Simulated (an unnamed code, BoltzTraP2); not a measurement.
# NaScSe2 (invented, CuAu-ordered zincblende type): deformation potentials from strained cells

Aim: how do the band edges of NaScSe2 (invented, CuAu-ordered zincblende type) move and split under small strains? The cell was relaxed beforehand at this level; its volume lies 21.7 % under that of the starting entry.

Method: DFT LDA, scalar-relativistic, plane waves, PAW, in the unnamed code.

### Step 1. The starting structure

Symmetry: P-4m2, No. 115, tetragonal system. The conventional cell has a = 4.143 Å, b = 4.143 Å, c = 6.672 Å, α = 90.00°, β = 90.00°, γ = 90.00°. Nearest to Na lie 4 Se at 2.80 Å. Sc has 4 Se at 2.53 Å nearest. Nearest to Se lie 2 Sc at 2.53 Å and 2 Na at 2.80 Å. Farther neighbours and most contacts between anions are not listed.

### Step 2. Tight relaxation

The runs that follow take small differences, which need a base closer to rest than an ordinary relaxation gives.

input.yaml

```yaml
crystal:
  lattice:
    - [4.1428373416, 0.0, 0.0]
    - [0.0, 4.1428373416, 0.0]
    - [0.0, 0.0, 6.6721581804]
  atoms:
    - { symbol: Na, position: [0.0, 0.0, 0.0] }
    - { symbol: Sc, position: [0.5, 0.5, 0.5] }
    - { symbol: Se, position: [0.0, 0.5, 0.2827575687] }
    - { symbol: Se, position: [0.5, 0.0, 0.7172424313] }
kpoints:
  mp_grid: { grid: [8, 8, 4] }
hamiltonian:
  xc: lda
scf:
  occupations: { method: fixed }
output:
  forces: true
  stress: true
  eigenvalues: true
relax:
  adjacent_minimum: "off"
  f_tol: 0.001
  max_steps: 60
  cell: { stress_tol: 0.01 }
```

The run is started by

```sh
dft run input.yaml --threads 2 --pin off --max-ram 5120MiB --backend cpu --events-out ev --progress --plain --runs-dir out
```

Numbers of over 12 decimals in the logs are rounded to 6 here.

The log of the run:

```text
Engine: dft, x86_64-unknown-linux-gnu
Pseudopotentials: kind: paw
Pseudopotential: Na, paw, valence charge 9, recommended cutoff 420 eV (normal), Na.paw
Pseudopotential: Sc, paw, valence charge 11, recommended cutoff 420 eV (normal), Sc.paw
Pseudopotential: Se, paw, valence charge 16, recommended cutoff 420 eV (normal), Se.paw
Functional definition: SPW92
  exchange = slater_x
[...]
F+E_penalty+E_count = -14327.44929784 eV   max|allowed force component| = 1.628e-5 eV/Å   (the final SCF, on the basis selected at the relaxed cell)
  cell:  # Å, volume = 114.5406 Å³
    - [4.143171, 0, 0]
    - [0, 4.143171, 0.0]
    - [0, 0.0, 6.672580]
  atoms:
    - { symbol: Na, position: [0, 0, 0] }
    - { symbol: Sc, position: [0.5, 0.5, 0.500000] }
    - { symbol: Se, position: [0, 0.5, 0.282696] }
    - { symbol: Se, position: [0.5, 0, 0.717304] }
[key lines of the parts left out:]
SCF converged after 5 iterations
Free energy (F): -14327.449298 eV
Fermi energy:    3.849480 eV
P = ⅓ Tr σ = 0.0001 GPa (0.001 kbar)
```

It took 29 s on 2 threads of Intel Xeon Platinum 8488C (Sapphire Rapids), shared host; peak memory 0.49 GiB.

Little changed from the start: no atom moved by 0.005 Å and no cell edge by 0.1 %.

This step gave:

- free energy: -14327.4493 eV
- pressure: 1.42e-4 GPa
- energy per atom: -3581.8623 eV
- volume per atom: 28.64 Å³
- VBM k: 0, 0, -0.5
- CBM k: -0.5, -0.5, 0
- gap on the ground-state mesh: 2.209 eV
- direct gap on the ground-state mesh: 2.758 eV

### Step 3. Effective masses

The curvature is taken from levels at small steps around each extremum, in 13 directions and at two step lengths.

input.yaml

```yaml
crystal:
  lattice:
    - [4.1431714755, 0.0, 0.0]
    - [0.0, 4.1431714755, 0.0]
    - [0.0, 0.0, 6.6725798204]
  atoms:
    - { symbol: Na, position: [0.0, 0.0, 0.0] }
    - { symbol: Sc, position: [0.5, 0.5, 0.5] }
    - { symbol: Se, position: [0.0, 0.5, 0.2826963469] }
    - { symbol: Se, position: [0.5, 0.0, 0.7173036531] }
kpoints:
  mp_grid: { grid: [8, 8, 4] }
hamiltonian:
  xc: lda
scf:
  occupations: { method: gaussian, width: 0.01 }
  n_extra_bands: 10
output:
  eigenvalues: true
  eigenstates:
    kpoints:
      - [-0.5, -0.5, 0.0]
      - [-0.49472475, -0.5, 0.0]
      - [-0.5, -0.49472475, 0.0]
      - [-0.5, -0.5, 0.008495792]
      - [-0.496269835, -0.496269835, 0.0]
      - [-0.496269835, -0.503730165, 0.0]
      - [-0.496269835, -0.5, 0.006007432]
      - [-0.496269835, -0.5, -0.006007432]
      [... 204 more points cut here ...]
checkpoint:
  read: start.run
  write: ck
  compress: false
  write_wavefunctions: false
  write_every: 100000
```

The log of the run:

```text
[...]
Crystal: 4 atoms, lattice volume = 114.541 Å³
Basis set: ecut = 420 eV, 2231 PW (Γ)
Bands: 36, of which v1, the nominal top of the filled ones, is band 26 counted from 1 (25 counted from 0)
Symmetry: 8 space group operations
[...]
k-points: 45 of 256 (time reversal used)
[...]
--- Band table (eV; the first three rows and the last of 45) ---
  k-point 0: bands = [... 22 lower, 2.6542, 2.7018, 3.8082, 3.8082, 6.6549, 6.8997, 6.9469, 7.3926, ... 6 higher]
  k-point 1: bands = [... 22 lower, 2.6425, 2.6425, 3.8290, 3.8290, 6.6514, 6.9004, 7.0379, 7.9470, ... 6 higher]
  k-point 2: bands = [... 22 lower, 2.6311, 2.6311, 3.8495, 3.8495, 6.6073, 6.9012, 7.3214, 8.7194, ... 6 higher]
  k-point 44: bands = [... 22 lower, 2.3316, 2.8852, 3.0466, 3.0466, 6.1598, 6.1598, 7.0673, 7.1106, ... 6 higher]
[key lines of the parts left out:]
SCF converged after 2 iterations
Free energy (F): -14327.449298 eV
Fermi energy:    4.954220 eV
```

Run time: 31 s. Hardware: 2 threads; peak memory 0.71 GiB; 61 s of CPU time.

Numbers from this step:

```yaml
gap: 2.209 eV
least_direct_gap_at_the_extrema: 2.758 eV
```

Principal masses from central differences at 0.008 and 0.03 1/Å; none where several bands meet, where no mass tensor could be fitted or where the gap at the point is too small for a parabola. Band extrema:

| band | point | k1 | k2 | k3 | valleys in the zone | degeneracy | E - E_VBM (eV) | direct gap there (eV) | m1 (m_e) | m2 (m_e) | m3 (m_e) | DOS mass of one valley (m_e) | conductivity mass (m_e) | non-parabolicity (1/eV) |
| --- | --- | --- | --- | --- | --- | --- | --- | --- | --- | --- | --- | --- | --- | --- |
| conduction | M | -0.5 | -0.5 | 0 | 1 | 2 | 2.209 | 2.775 | - | - | - | - | - | - |
| conduction | Z | 0 | 0 | -0.5 | 1 | 1 | 2.758 | 2.758 | 3.53 | 3.53 | 4.7 | 3.88 | 3.85 | - |
| conduction | Γ | 0 | 0 | 0 | 1 | 1 | 2.805 | 2.847 | 1.81 | 2.01 | 2.01 | 1.94 | 1.94 | - |
| valence | Z | 0 | 0 | -0.5 | 1 | 2 | 0 | 2.758 | - | - | - | - | - | - |

The refined gap is 2.209 eV, within a few meV of the value on the ground-state mesh.

### Step 4. Strained cell: uniform, +0.5 %

Uniform scaling of the cell gives the volume potentials and the stiffness against it.

The cell differs from the one that the last finished run ended in (a 4.143 → 4.164 Å, b 4.143 → 4.164 Å, c 6.673 → 6.706 Å).

input.yaml

```yaml
crystal:
  lattice:
    - [4.1638873329, 0.0, 0.0]
    - [0.0, 4.1638873329, 0.0]
    - [0.0, 0.0, 6.7059427195]
  atoms:
    - { symbol: Na, position: [0.0, 0.0, 0.0] }
    - { symbol: Sc, position: [0.5, 0.5, 0.5] }
    - { symbol: Se, position: [0.0, 0.5, 0.2826963469] }
    - { symbol: Se, position: [0.5, 0.0, 0.7173036531] }
kpoints:
  mp_grid: { grid: [6, 6, 4] }
hamiltonian:
  xc: lda
scf:
  occupations: { method: gaussian, width: 0.01 }
  n_extra_bands: 8
output:
  forces: true
  stress: true
  eigenvalues: true
  eigenstates:
    kpoints: [[0.5, 0.5, 0.0], [0.0, 0.0, 0.5], [0.0, 0.0, 0.0], [0.0, 0.0, 0.5]]
  write_potential: true
  volumetric_format: npy
relax:
  adjacent_minimum: "off"
  f_tol: 0.002
  max_steps: 30
```

The log of the run:

```text
[...]
k-point 29: bands = [... 22 lower, 2.2146, 2.7894, 2.9270, 2.9270, 6.0267, 6.0267, 6.8932, 6.9567, ... 4 higher]
--- Relaxed structure (4 steps of the walk, 4 accepted, 0 SCFs on fresh bases) ---
  F+E_penalty+E_count = -14327.44648749 eV   max|allowed force component| = 1.670e-4 eV/Å
  atoms:
    - { symbol: Na, position: [0, 0.0, 0.0] }
    - { symbol: Sc, position: [0.5, 0.5, 0.5] }
    - { symbol: Se, position: [0, 0.5, 0.284284] }
    - { symbol: Se, position: [0.5, 0.0, 0.715716] }
[key lines of the parts left out:]
SCF converged after 2 iterations
Free energy (F): -14327.446487 eV
Fermi energy:    4.821687 eV
P = ⅓ Tr σ = -0.4891 GPa (-4.891 kbar)
```

Wall time 20 s (2 threads); peak memory 0.48 GiB; 38 s of CPU time.

Relaxation path:

```csv
step,energy less that of the first step (eV),largest force component (eV/Å)
1,0.0000,0.0807
2,-0.0008,0.0252
3,-0.0009,0.0002
4,-0.0009,0.0002
```

The run keeps the 8 symmetry operations that it works with, so distortions that break them were not tested.

The atoms that moved most (Å):

| atom | dx | dy | dz | length |
| --- | --- | --- | --- | --- |
| Se4 | 0.000 | 0.000 | -0.011 | 0.011 |
| Se3 | 0.000 | 0.000 | 0.011 | 0.011 |

The relaxed structure:

```xyz
4
Lattice="4.1639 0.0000 0.0000 0.0000 4.1639 0.0000 0.0000 0.0000 6.7059" Properties=species:S:1:pos:R:3 pbc="T T T"
Na    0.0000    0.0000    0.0000
Sc    2.0819    2.0819    3.3530
Se    0.0000    2.0819    1.9064
Se    2.0819    0.0000    4.7995
```

From the run's Fermi level; bands 1 to 26 are filled. Levels at the listed points:

```csv
k1,k2,k3,band 24 (eV),band 25 (eV),band 26 (eV),band 27 (eV),band 28 (eV),band 29 (eV)
0.5,0.5,0,-1.837,-1.837,-1.647,1.105,1.105,2.038
0,0,0.5,-2.322,-1.105,-1.105,1.644,1.923,2.366
0,0,0,-2.244,-1.143,-1.143,1.696,1.921,1.946
0,0,0.5,-2.322,-1.105,-1.105,1.644,1.923,2.366
```

The pressure is -0.49 GPa.

From the first step to the last the energy fell by 0.001 eV, and the largest move was 0.011 Å (Se3 and 1 other atom alike).

### Step 5. Strained cell: uniform, -0.5 %

The same strain reversed: the difference of the two runs gives the linear term.

The cell differs from the one that the last finished run ended in (a 4.164 → 4.122 Å, b 4.164 → 4.122 Å, c 6.706 → 6.639 Å).

Edit input.yaml of step 4 so:

```diff
@@ -2,5 +2,5 @@
   lattice:
-    - [4.1638873329, 0.0, 0.0]
-    - [0.0, 4.1638873329, 0.0]
-    - [0.0, 0.0, 6.7059427195]
+    - [4.1224556181, 0.0, 0.0]
+    - [0.0, 4.1224556181, 0.0]
+    - [0.0, 0.0, 6.6392169213]
   atoms:
```

The log of the run:

```text
[...]
Crystal: 4 atoms, lattice volume = 112.831 Å³
Basis set: ecut = 420 eV, 2183 PW (Γ)
Bands: 34, of which v1, the nominal top of the filled ones, is band 26 counted from 1 (25 counted from 0)
Symmetry: 8 space group operations
[...]
k-points: 30 of 144 (time reversal used)
[...]
k-point 29: bands = [... 22 lower, 2.4512, 2.9840, 3.1696, 3.1696, 6.2961, 6.2961, 7.2457, 7.2687, ... 4 higher]
--- Relaxed structure (4 steps of the walk, 4 accepted, 0 SCFs on fresh bases) ---
  F+E_penalty+E_count = -14327.44637012 eV   max|allowed force component| = 3.080e-4 eV/Å
  atoms:
    - { symbol: Na, position: [0, 0.0, 0.0] }
    - { symbol: Sc, position: [0.5, 0.5, 0.5] }
    - { symbol: Se, position: [0, 0.5, 0.281149] }
    - { symbol: Se, position: [0.5, 0.0, 0.718851] }
[key lines of the parts left out:]
SCF converged after 2 iterations
Free energy (F): -14327.446370 eV
Fermi energy:    5.090023 eV
P = ⅓ Tr σ = 0.5293 GPa (5.293 kbar)
```

Run time: 19 s. Hardware: 2 threads; peak memory 0.47 GiB; 36 s of CPU time.

Relaxation path:

```
step  energy less that of the first step (eV)  largest force component (eV/Å)
   1                                   0.0000                          0.0838
   2                                  -0.0008                          0.0249
   3                                  -0.0009                          0.0003
   4                                  -0.0009                          0.0003
```

Forces are held to the 8 operations that the run works with; a distortion that breaks them can't arise in this run.

The atoms that moved most (Å):

```
atom     dx     dy      dz  length
 Se4  0.000  0.000   0.010   0.010
 Se3  0.000  0.000  -0.010   0.010
```

The relaxed structure:

```xyz
4
Lattice="4.1225 0.0000 0.0000 0.0000 4.1225 0.0000 0.0000 0.0000 6.6392" Properties=species:S:1:pos:R:3 pbc="T T T"
Na    0.0000    0.0000    0.0000
Sc    2.0612    2.0612    3.3196
Se    0.0000    2.0612    1.8666
Se    2.0612    0.0000    4.7726
```

From the run's Fermi level; bands 1 to 26 are filled. Levels at the listed points:

| k1 | k2 | k3 | band 24 (eV) | band 25 (eV) | band 26 (eV) | band 27 (eV) | band 28 (eV) | band 29 (eV) |
| --- | --- | --- | --- | --- | --- | --- | --- | --- |
| 0.5 | 0.5 | 0 | -1.862 | -1.862 | -1.694 | 1.104 | 1.104 | 2.125 |
| 0 | 0 | 0.5 | -2.325 | -1.104 | -1.104 | 1.662 | 1.972 | 2.368 |
| 0 | 0 | 0 | -2.261 | -1.149 | -1.149 | 1.706 | 1.97 | 2.04 |
| 0 | 0 | 0.5 | -2.325 | -1.104 | -1.104 | 1.662 | 1.972 | 2.368 |

The pressure is 0.53 GPa.

### Step 6. Strained cell: along x, +0.5 %

A stretch along x gives the potentials and stresses for that axis.

The cell differs from the one that the last finished run ended in (a 4.122 → 4.164 Å, b 4.122 → 4.143 Å, c 6.639 → 6.673 Å).

Edit input.yaml of step 5 so:

```diff
@@ -2,5 +2,5 @@
   lattice:
-    - [4.1224556181, 0.0, 0.0]
-    - [0.0, 4.1224556181, 0.0]
-    - [0.0, 0.0, 6.6392169213]
+    - [4.1638873329, 0.0, 0.0]
+    - [0.0, 4.1431714755, 0.0]
+    - [0.0, 0.0, 6.6725798204]
   atoms:
```

The log of the run:

```text
[...]
Crystal: 4 atoms, lattice volume = 115.113 Å³
Basis set: ecut = 420 eV, 2231 PW (Γ)
Bands: 34, of which v1, the nominal top of the filled ones, is band 26 counted from 1 (25 counted from 0)
Symmetry: 4 space group operations
[...]
k-points: 48 of 144 (time reversal used)
[...]
k-point 47: bands = [... 22 lower, 2.2902, 2.8542, 2.9999, 3.0143, 6.1113, 6.1180, 6.9983, 7.0568, ... 4 higher]
--- Relaxed structure (4 steps of the walk, 4 accepted, 0 SCFs on fresh bases) ---
  F+E_penalty+E_count = -14327.44872376 eV   max|allowed force component| = 1.519e-3 eV/Å
  atoms:
    - { symbol: Na, position: [0.0, 0.0, -0.00047994] }
    - { symbol: Sc, position: [0.5, 0.5, 0.499548] }
    - { symbol: Se, position: [0.0, 0.5, 0.283727] }
    - { symbol: Se, position: [0.5, 0.0, 0.717205] }
[key lines of the parts left out:]
SCF converged after 3 iterations
Free energy (F): -14327.448724 eV
Fermi energy:    4.915185 eV
P = ⅓ Tr σ = -0.1606 GPa (-1.606 kbar)
```

Run time: 27 s. Hardware: 2 threads; peak memory 0.52 GiB.

Step by step:

| step | energy less that of the first step (eV) | largest force component (eV/Å) |
| --- | --- | --- |
| 1 | 0.0000 | 0.0661 |
| 2 | -0.0003 | 0.0288 |
| 3 | -0.0003 | 0.0015 |
| 4 | -0.0003 | 0.0015 |

Forces are held to the 4 operations that the run works with; a distortion that breaks them can't arise in this run.

The relaxed structure:

```
Na Sc Se
1.0
     4.16389    0.00000    0.00000
     0.00000    4.14317    0.00000
     0.00000    0.00000    6.67258
Na Sc Se
1 1 2
Direct
  0.00000 0.00000 0.99952
  0.50000 0.50000 0.49955
  0.00000 0.50000 0.28373
  0.50000 0.00000 0.71721
```

From the run's Fermi level; bands 1 to 26 are filled. Levels at the listed points:

```csv
k1,k2,k3,band 24 (eV),band 25 (eV),band 26 (eV),band 27 (eV),band 28 (eV),band 29 (eV)
0.5,0.5,0,-1.857,-1.841,-1.664,1.096,1.097,2.051
0,0,0.5,-2.322,-1.135,-1.096,1.644,1.929,2.374
0,0,0,-2.253,-1.176,-1.136,1.699,1.928,1.97
0,0,0.5,-2.322,-1.135,-1.096,1.644,1.929,2.374
```

### Step 7. Strained cell: along x, -0.5 %

The same strain reversed: the difference of the two runs gives the linear term.

The cell differs from the one that the last finished run ended in (a 4.164 → 4.122 Å).

Edit input.yaml of step 6 so:

```diff
@@ -2,3 +2,3 @@
   lattice:
-    - [4.1638873329, 0.0, 0.0]
+    - [4.1224556181, 0.0, 0.0]
     - [0.0, 4.1431714755, 0.0]
```

The log of the run:

```text
[...]
Crystal: 4 atoms, lattice volume = 113.968 Å³
Basis set: ecut = 420 eV, 2207 PW (Γ)
Bands: 34, of which v1, the nominal top of the filled ones, is band 26 counted from 1 (25 counted from 0)
Symmetry: 4 space group operations
[...]
k-points: 48 of 144 (time reversal used)
[...]
k-point 47: bands = [... 22 lower, 2.3737, 2.9172, 3.0799, 3.0941, 6.2024, 6.2096, 7.1314, 7.1722, ... 4 higher]
--- Relaxed structure (4 steps of the walk, 4 accepted, 0 SCFs on fresh bases) ---
  F+E_penalty+E_count = -14327.44871169 eV   max|allowed force component| = 8.078e-5 eV/Å
  atoms:
    - { symbol: Na, position: [0.0, 0.0, 0.000445604] }
    - { symbol: Sc, position: [0.5, 0.5, 0.500472] }
    - { symbol: Se, position: [0.0, 0.5, 0.281713] }
    - { symbol: Se, position: [0.5, 0.0, 0.717369] }
[key lines of the parts left out:]
SCF converged after 4 iterations
Free energy (F): -14327.448712 eV
Fermi energy:    5.013027 eV
P = ⅓ Tr σ = 0.1687 GPa (1.687 kbar)
```

Wall time 26 s (2 threads); peak memory 0.5 GiB.

Relaxation path:

```
step  energy less that of the first step (eV)  largest force component (eV/Å)
   1                                   0.0000                          0.0689
   2                                  -0.0003                          0.0268
   3                                  -0.0003                          0.0020
   4                                  -0.0003                          0.0001
```

Forces are held to the 4 operations that the run works with; a distortion that breaks them can't arise in this run.

Final coordinates:

```xyz
4
Lattice="4.1225 0.0000 0.0000 0.0000 4.1432 0.0000 0.0000 0.0000 6.6726" Properties=species:S:1:pos:R:3 pbc="T T T"
Na    0.0000    0.0000    0.0030
Sc    2.0612    2.0716    3.3394
Se    0.0000    2.0716    1.8798
Se    2.0612    0.0000    4.7867
```

From the run's Fermi level; bands 1 to 26 are filled. Levels at the listed points:

```csv
k1,k2,k3,band 24 (eV),band 25 (eV),band 26 (eV),band 27 (eV),band 28 (eV),band 29 (eV)
0.5,0.5,0,-1.878,-1.861,-1.696,1.093,1.095,2.091
0,0,0.5,-2.321,-1.132,-1.093,1.643,1.946,2.342
0,0,0,-2.271,-1.175,-1.135,1.683,1.945,1.996
0,0,0.5,-2.321,-1.132,-1.093,1.643,1.946,2.342
```

### Step 8. Strained cell: along z, +0.5 %

A stretch along z gives the potentials and stresses for that axis.

The cell differs from the one that the last finished run ended in (a 4.122 → 4.143 Å, c 6.673 → 6.706 Å).

Edit input.yaml of step 7 so:

```diff
@@ -2,5 +2,5 @@
   lattice:
-    - [4.1224556181, 0.0, 0.0]
+    - [4.1431714755, 0.0, 0.0]
     - [0.0, 4.1431714755, 0.0]
-    - [0.0, 0.0, 6.6725798204]
+    - [0.0, 0.0, 6.7059427195]
   atoms:
```

The log of the run:

```text
[...]
Crystal: 4 atoms, lattice volume = 115.113 Å³
Basis set: ecut = 420 eV, 2247 PW (Γ)
Bands: 34, of which v1, the nominal top of the filled ones, is band 26 counted from 1 (25 counted from 0)
Symmetry: 8 space group operations
[...]
k-points: 30 of 144 (time reversal used)
[...]
k-point 29: bands = [... 22 lower, 2.2973, 2.8514, 3.0057, 3.0057, 6.1171, 6.1171, 7.0262, 7.0689, ... 4 higher]
--- Relaxed structure (3 steps of the walk, 3 accepted, 0 SCFs on fresh bases) ---
  F+E_penalty+E_count = -14327.44873266 eV   max|allowed force component| = 1.468e-6 eV/Å
  atoms:
    - { symbol: Na, position: [0, 0.0, 0.0] }
    - { symbol: Sc, position: [0.5, 0.5, 0.500000] }
    - { symbol: Se, position: [0, 0.5, 0.283205] }
    - { symbol: Se, position: [0.5, 0.0, 0.716795] }
[key lines of the parts left out:]
SCF converged after 5 iterations
Free energy (F): -14327.448733 eV
Fermi energy:    4.918367 eV
P = ⅓ Tr σ = -0.1732 GPa (-1.732 kbar)
```

Elapsed: 16 s, on 2 threads; peak memory 0.47 GiB.

From the run's Fermi level; bands 1 to 26 are filled. Levels at the listed points:

```csv
k1,k2,k3,band 24 (eV),band 25 (eV),band 26 (eV),band 27 (eV),band 28 (eV),band 29 (eV)
0.5,0.5,0,-1.858,-1.858,-1.678,1.103,1.103,2.077
0,0,0.5,-2.321,-1.103,-1.103,1.644,1.939,2.335
0,0,0,-2.262,-1.142,-1.142,1.68,1.938,1.972
0,0,0.5,-2.321,-1.103,-1.103,1.644,1.939,2.335
```

(Part 1 of 2 ends here.)

[Launcher and loader lines and one remark on files are left out of these logs.]

[Logs are printed without paths, hosts, clocks, repeated set-up lines and the standing remarks that a program may print on its own settings, such as how far it seeks lower states.]

[Hosts, paths, dates, database ids (printed as entryN), source tags and the programs' standing remarks are cut or masked in the printed files.]
